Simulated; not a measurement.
# The valence band of SBr as photoemission sees it, part 2 of 3

Aim: the valence spectrum of SBr from He I to hard X-rays, and which orbitals make each feature.

DFT, LDA, plane-wave PAW, default files, scalar-relativistic (the session's first sound run).

So far. Step 2 (The base run): At this level the gap is 2.06 eV on the path.

## Step 3: With r²SCAN

This step: DFT, r2SCAN, plane-wave PAW, default files, scalar-relativistic.

The run is repeated with r²SCAN on the same cell, to see how much the levels hang on the functional.

File input.yaml:

```yaml
crystal:
  lattice:
    - [13.49, 0.0, 0.0]
    - [0.0, 3.394, 2.6225]
    - [0.0, -3.394, 2.6225]
  atoms:
    - { symbol: Br, position: [0.66186, 0.44333, 0.55667] }
    - { symbol: Br, position: [0.33814, 0.55667, 0.44333] }
    - { symbol: Br, position: [0.83814, 0.94333, 0.05667] }
    - { symbol: Br, position: [0.16186, 0.05667, 0.94333] }
    - { symbol: S, position: [0.5468, 0.6903, 0.9087] }
    - { symbol: S, position: [0.4532, 0.9087, 0.6903] }
    - { symbol: S, position: [0.9532, 0.1903, 0.4087] }
    - { symbol: S, position: [0.0468, 0.4087, 0.1903] }
kpoints:
  mp_grid: { grid: [2, 6, 6] }
  band_path:
    path:
      - [[0.0, 0.0, 0.0], [0.0, 0.5, -0.5], [0.0, 0.600739, -0.399261]]
      - [[0.0, 0.399261, 0.399261], [0.0, 0.0, 0.0], [0.5, 0.0, 0.0], [0.5, 0.399261, 0.399261]]
      - [[0.5, 0.600739, -0.399261], [0.5, 0.5, -0.5], [0.0, 0.5, -0.5]]
      - [[0.0, 0.0, 0.0], [0.0, 0.5, 0.0], [0.5, 0.5, 0.0]]
    npoints: 10
scf:
  occupations: { method: fermi_dirac, width: 0.02 }
  n_extra_bands: 20
hamiltonian:
  xc: r2scan
  pseudopotentials: { kind: paw }
output:
  forces: true
  stress: true
  dos:
    projected: true
    de: 0.05
    e_range: [-36, 12]
    nscf_kmesh: { grid: [4, 10, 10] }
  fatbands: true
```

The run is started by

```
dft run input.yaml --threads 2 --pin off --max-ram 4096MiB --backend cpu --events-out ev --progress --plain --runs-dir out
```

Numbers of over 12 decimals in the logs are rounded to 6 here.

Log:

```text
[...]
Crystal: 8 atoms, lattice volume = 240.143 Å³
Basis set: ecut = 500 eV, 6097 PW (Γ), exchange–correlation on 400×128×128 points (64 copies of the dense FFT grid, shifted against one another)
Bands: 46, of which v1, the nominal top of the filled ones, is band 26 counted from 1 (25 counted from 0)
Symmetry: 4 space group operations
[...]
k-points: 26 of 72 (time reversal used)
[...]
SCF iter   1: F=—  HF=-14795.053127 eV  |F-HF|=—  |Δ(HF+E_count)|=         —  Δρ=4.47e-3  dr2=7.62e-2  dr2_τ=9.85e-2  ethr=1.77e-3  ⟨swp⟩=7.1  Hψ=6534  notcnv=0  defer=102
[...]
SCF iter   6: F=-14795.074818 eV  HF=-14795.074818 eV  |F-HF|=9.11e-8  |Δ(HF+E_count)|=   8.64e-7  Δρ=6.36e-6  dr2=9.06e-8  dr2_τ=5.55e-9  ethr=1.92e-10  ⟨swp⟩=14.0  Hψ=7906  notcnv=0
SCF 1 converged in 6 iterations: F = -14795.074818 eV  dr2 = 9.06e-8
[...]
NSCF: frozen V_eff on 94 k-points
[...]
SCF converged after 6 iterations
Free energy (F): -14795.074818 eV
[...]
Internal energy: -14795.074818 eV  (E = F + TS)
E sigma→0 (E₀):  -14795.074818 eV
Fermi energy:    3.014951 eV
[...]
--- Forces (eV/Å), atoms counted from 1 ---
  atom   1  Br     0.30727359    -0.01145410    -0.23657835
  atom   2  Br    -0.30727359     0.01145410    -0.23657835
  atom   3  Br    -0.30727359    -0.01145410    -0.23657835
  atom   4  Br     0.30727359     0.01145410    -0.23657835
  atom   5  S     -0.28970223     0.14707669     0.23656176
  atom   6  S      0.28970223    -0.14707669     0.23656176
  atom   7  S      0.28970223     0.14707669     0.23656176
  atom   8  S     -0.28970223    -0.14707669     0.23656176
  max |Σ_I F_I| component: 6.63e-5 eV/Å
--- Stress (GPa, compression-positive) ---
        1.714567      -0.000000       0.000000
       -0.000000       0.171313      -0.000000
        0.000000      -0.000000       1.344555
  P = ⅓ Tr σ = 1.0768 GPa (10.768 kbar)
--- Band table (eV; the first three rows and the last of 26) ---
  k-point 0: bands = [... 22 lower, 0.9339, 1.1859, 1.4787, 1.6181, 4.2287, 4.2441, 4.2683, 4.5207, ... 16 higher]
  k-point 1: bands = [... 22 lower, 0.9982, 1.2628, 1.5628, 1.6244, 4.3087, 4.3137, 4.4577, 4.5364, ... 16 higher]
  k-point 2: bands = [... 22 lower, 1.2105, 1.4214, 1.6519, 1.6736, 4.3220, 4.4274, 4.8559, 4.9127, ... 16 higher]
  k-point 25: bands = [... 22 lower, 1.0093, 1.0093, 1.4005, 1.4005, 4.8472, 4.8472, 5.0668, 5.0668, ... 16 higher]
```

It took 3.1 min on 2 threads of Arm Neoverse V2, shared host; peak memory 1.2 GiB; 6.2 min of CPU time.

This step gave:

| Item | Value |
| --- | --- |
| free energy | -14795.0748 eV |
| Fermi energy | 3.015 eV |
| pressure | 1.077 GPa |
| gap on the k-mesh | 2.446 eV |
| share of occupied states in no projected shell | 0.0092 of the occupied states in the window |
| gap on the path | 2.445 eV |
| least direct gap on the path | 2.588 eV |

Electronic bands along the path, in eV, zero at the valence-band maximum; v1 is the highest filled band, c1 the lowest empty one:

| point | v4 | v3 | v2 | v1 | c1 | c2 | c3 | c4 |
| --- | --- | --- | --- | --- | --- | --- | --- | --- |
| Γ | -0.85 | -0.60 | -0.30 | -0.16 | 2.45 | 2.46 | 2.49 | 2.74 |
| halfway | -0.77 | -0.76 | -0.42 | -0.30 | 2.69 | 2.79 | 2.85 | 2.97 |
| Y | -0.76 | -0.66 | -0.51 | -0.43 | 2.90 | 3.04 | 3.20 | 3.55 |
| halfway | -0.73 | -0.69 | -0.47 | -0.42 | 2.95 | 3.06 | 3.18 | 3.49 |
| F0 | -0.69 | -0.64 | -0.37 | -0.36 | 3.06 | 3.10 | 3.12 | 3.34 |
| jump to Δ0 | -0.69 | -0.64 | -0.37 | -0.36 | 3.06 | 3.10 | 3.12 | 3.34 |
| halfway | -0.51 | -0.19 | -0.15 | -0.08 | 2.74 | 2.78 | 2.79 | 3.01 |
| Γ | -0.85 | -0.60 | -0.30 | -0.16 | 2.45 | 2.46 | 2.49 | 2.74 |
| halfway | -0.86 | -0.68 | -0.24 | -0.15 | 2.44 | 2.45 | 2.53 | 2.71 |
| Z | -0.81 | -0.81 | -0.16 | -0.16 | 2.45 | 2.45 | 2.62 | 2.62 |
| halfway | -0.43 | -0.43 | -0.02 | -0.02 | 2.70 | 2.70 | 2.96 | 2.96 |
| B0 | -0.56 | -0.56 | -0.39 | -0.39 | 3.03 | 3.03 | 3.29 | 3.29 |
| jump to G0 | -0.56 | -0.56 | -0.39 | -0.39 | 3.03 | 3.03 | 3.29 | 3.29 |
| halfway | -0.71 | -0.71 | -0.38 | -0.38 | 3.04 | 3.04 | 3.30 | 3.30 |
| T | -0.77 | -0.77 | -0.38 | -0.38 | 3.06 | 3.06 | 3.29 | 3.29 |
| halfway | -0.81 | -0.64 | -0.52 | -0.36 | 2.95 | 3.11 | 3.16 | 3.47 |
| Y | -0.76 | -0.66 | -0.51 | -0.43 | 2.90 | 3.04 | 3.20 | 3.55 |
| jump to Γ | -0.85 | -0.60 | -0.30 | -0.16 | 2.45 | 2.46 | 2.49 | 2.74 |
| halfway | -0.70 | -0.45 | -0.15 | -0.14 | 2.54 | 2.60 | 2.88 | 2.89 |
| S | -0.30 | -0.30 | -0.16 | -0.16 | 2.62 | 2.62 | 3.35 | 3.35 |
| halfway | -0.42 | -0.42 | -0.06 | -0.06 | 2.61 | 2.61 | 3.35 | 3.35 |
| R | -0.50 | -0.50 | 0.00 | 0.00 | 2.61 | 2.61 | 3.35 | 3.35 |

Of the projections kept (Br s, Br p, S s, S p, not projected), the largest for each band there; the rest of the weight can lie on other orbitals:

| point | v4 | v3 | v2 | v1 | c1 | c2 | c3 | c4 |
| --- | --- | --- | --- | --- | --- | --- | --- | --- |
| Γ | Br p 0.62 | Br p 0.69 | S p 0.51 | S p 0.49 | S p 0.46 | S p 0.51 | S p 0.45 | S p 0.47 |
| Y | Br p 0.59 | S p 0.57 | Br p 0.62 | Br p 0.54 | S p 0.54 | S p 0.54 | S p 0.56 | S p 0.59 |
| F0 | S p 0.58 | Br p 0.58 | Br p 0.61 | Br p 0.49 | S p 0.54 | S p 0.54 | S p 0.55 | S p 0.58 |
| Δ0 | S p 0.58 | Br p 0.58 | Br p 0.61 | Br p 0.49 | S p 0.54 | S p 0.54 | S p 0.55 | S p 0.58 |
| Γ | Br p 0.62 | Br p 0.69 | S p 0.51 | S p 0.49 | S p 0.46 | S p 0.51 | S p 0.45 | S p 0.47 |
| Z | Br p 0.63 | Br p 0.63 | Br p 0.49 | Br p 0.49 | S p 0.48 | S p 0.48 | S p 0.47 | S p 0.47 |

The two runs compared:

| quantity | this run | base run | difference |
| --- | --- | --- | --- |
| gap on the path (eV) | 2.445 | 2.0565 | 0.388 |
| least direct gap on the path (eV) | 2.5878 | 2.2105 | 0.377 |
| gap on the k-mesh (eV) | 2.4459 | 2.0625 | 0.383 |

One result that differs is the gap on the path, 2.44 eV against 2.06 eV.

At this level the gap is 2.44 eV on the path.

## Step 4: A coarser DOS mesh

This step: DFT, LDA, plane-wave PAW, default files, scalar-relativistic.

A coarser mesh is cheaper; this run shows what it does to the DOS. The DOS is also smeared by Gaussians here, in place of tetrahedra.

input.yaml, the sections that differ from step 3:

```yaml
kpoints:
  mp_grid: { grid: [2, 6, 6] }
hamiltonian:
  xc: lda
  pseudopotentials: { kind: paw }
output:
  forces: true
  stress: true
  dos:
    projected: true
    de: 0.05
    e_range: [-36, 12]
    nscf_kmesh: { grid: [1, 4, 4] }
    method: { smearing: { sigma: 0.1, scheme: gaussian } }
# crystal, scf: as in step 3
```

Log:

```text
[...]
Crystal: 8 atoms, lattice volume = 240.143 Å³
Basis set: ecut = 420 eV, 4719 PW (Γ)
Bands: 46, of which v1, the nominal top of the filled ones, is band 26 counted from 1 (25 counted from 0)
Symmetry: 4 space group operations
[...]
k-points: 26 of 72 (time reversal used)
[...]
SCF iter   1: F=—  HF=-14253.287468 eV  |F-HF|=—  |Δ(HF+E_count)|=         —  Δρ=4.79e-3  dr2=4.04e-2  ethr=1.77e-3  ⟨swp⟩=7.7  Hψ=6832  notcnv=0  defer=65
[...]
SCF iter   7: F=-14253.281801 eV  HF=-14253.281801 eV  |F-HF|=1.92e-9  |Δ(HF+E_count)|=   7.34e-8  Δρ=1.52e-6  dr2=6.97e-9  ethr=1.92e-10  ⟨swp⟩=12.4  Hψ=6628  notcnv=0
SCF 1 converged in 7 iterations: F = -14253.281801 eV  dr2 = 6.97e-9
[...]
SCF converged after 7 iterations
Free energy (F): -14253.281801 eV
[...]
Internal energy: -14253.281801 eV  (E = F + TS)
E sigma→0 (E₀):  -14253.281801 eV
Fermi energy:    2.919910 eV
[...]
--- Forces (eV/Å), atoms counted from 1 ---
  atom   1  Br     0.31426791     0.00153596    -0.20987809
  atom   2  Br    -0.31426791    -0.00153596    -0.20987809
  atom   3  Br    -0.31426791     0.00153596    -0.20987809
  atom   4  Br     0.31426791    -0.00153596    -0.20987809
  atom   5  S     -0.30515617     0.10434814     0.20987401
  atom   6  S      0.30515617    -0.10434814     0.20987401
  atom   7  S      0.30515617     0.10434814     0.20987401
  atom   8  S     -0.30515617    -0.10434814     0.20987401
  max |Σ_I F_I| component: 1.63e-5 eV/Å
--- Stress (GPa, compression-positive) ---
       -0.085029      -0.000000      -0.000000
       -0.000000      -1.485509      -0.000000
       -0.000000      -0.000000      -0.668780
  P = ⅓ Tr σ = -0.7464 GPa (-7.464 kbar)
--- Band table (eV; the first three rows and the last of 26) ---
  k-point 0: bands = [... 22 lower, 1.0595, 1.2857, 1.5463, 1.7051, 3.9484, 3.9581, 3.9582, 4.2340, ... 16 higher]
  k-point 1: bands = [... 22 lower, 1.1093, 1.3513, 1.6462, 1.7123, 4.0173, 4.0304, 4.1619, 4.2323, ... 16 higher]
  k-point 2: bands = [... 22 lower, 1.3017, 1.5005, 1.7447, 1.7730, 4.0143, 4.1514, 4.5529, 4.6295, ... 16 higher]
  k-point 25: bands = [... 22 lower, 1.0759, 1.0759, 1.5098, 1.5098, 4.5559, 4.5559, 4.7692, 4.7692, ... 16 higher]
```

It took 14 s on 2 threads; peak memory 0.52 GiB; 27 s of CPU time.

Numbers from this step:

```
free energy                                    : -14253.2818 eV
Fermi energy                                   : 2.920 eV
pressure                                       : -0.7464 GPa
gap on the k-mesh                              : 2.062 eV
share of occupied states in no projected shell : 0.0096 of the occupied states in the window
```

The DOS has structure finer than the step of the table below, so its rows give means over 1 eV, whole bins alone (the curve runs from -18.0 to 8.81 eV). Peaks (eV: height): total -16.0: 13.7, -13.5: 14.5, -0.2: 15.0, 2.5: 16.7; Br 4p -2.3: 8.87, -1.7: 7.90, -1.2: 9.54, -0.2: 8.05; S 3p -5.6: 6.18, -4.4: 6.74, -0.2: 6.40, 2.5: 8.81; S 3s -16.0: 7.86, -14.8: 1.39, -13.5: 3.53, -9.9: 6.92; Br 4s -16.0: 4.15, -14.8: 10.5, -13.5: 8.71, -9.9: 1.59.

The DOS by E, zero at the valence-band maximum; means over each step; values in states/eV/cell:

| E (eV) | total | Br 4p | S 3p | S 3s | Br 4s |
| --- | --- | --- | --- | --- | --- |
| -17 | 1.3e-4 | 0 | 0 | 7.4e-5 | 4.3e-5 |
| -16 | 4.00 | 0.139 | 0.325 | 2.30 | 1.22 |
| -15 | 3.99 | 0.0592 | 0.363 | 0.409 | 3.15 |
| -14 | 1.39 | 0.0139 | 0.199 | 0.339 | 0.828 |
| -13 | 2.62 | 0.0177 | 0.371 | 0.615 | 1.60 |
| -12 | 0 | 0 | 0 | 0 | 0 |
| -11 | 0 | 0 | 0 | 0 | 0 |
| -10 | 3.94 | 0.424 | 0.360 | 2.55 | 0.595 |
| -9 | 0.0564 | 0.00580 | 0.00424 | 0.0367 | 0.00952 |
| -8 | 0 | 0 | 0 | 0 | 0 |
| -7 | 0 | 0 | 0 | 0 | 0 |
| -6 | 2.53 | 0.926 | 1.39 | 0.0454 | 0.119 |
| -5 | 4.18 | 1.33 | 2.54 | 0.112 | 0.131 |
| -4 | 5.29 | 1.32 | 3.46 | 0.375 | 0.0642 |
| -3 | 2.58 | 1.58 | 0.901 | 0.0602 | 0.00993 |
| -2 | 9.04 | 6.74 | 1.94 | 0.226 | 0.0333 |
| -1 | 7.14 | 5.04 | 1.85 | 0.134 | 0.0111 |
| 0 | 5.25 | 2.85 | 2.20 | 0.102 | 0.00887 |
| 1 | 0 | 0 | 0 | 0 | 0 |
| 2 | 4.21 | 1.63 | 2.09 | 0.167 | 0.0894 |
| 3 | 3.80 | 1.31 | 2.10 | 0.125 | 0.0850 |
| 4 | 2.57 | 0.143 | 1.87 | 0.188 | 0.0186 |
| 5 | 1.43 | 0.104 | 1.05 | 0.106 | 0.00686 |
| 6 | 0.904 | 0.0105 | 0.0148 | 6.2e-4 | 1.3e-4 |
| 7 | 6.35 | 0.0628 | 0.0960 | 0.00699 | 0.00218 |
| 8 | 6.99 | 0.0496 | 0.0971 | 0.00719 | 0.00233 |

(Continued in part 3 of 3.)

[Logs are printed without paths, hosts, clocks, repeated set-up lines and the standing remarks that a program may print on its own settings, such as how far it seeks lower states.]

[Hosts, paths, dates, database ids (printed as entryN), source tags and the programs' standing remarks are cut or masked in the printed files.]

[Maps of the electrostatic potential energy from the program leave out the sawtooth potential of an applied field or a dipole correction, so their vacuum need not be flat; work functions include it.]

[Peak lists hold at most the 14 tallest peaks of each spectrum; further lines can be left out.]
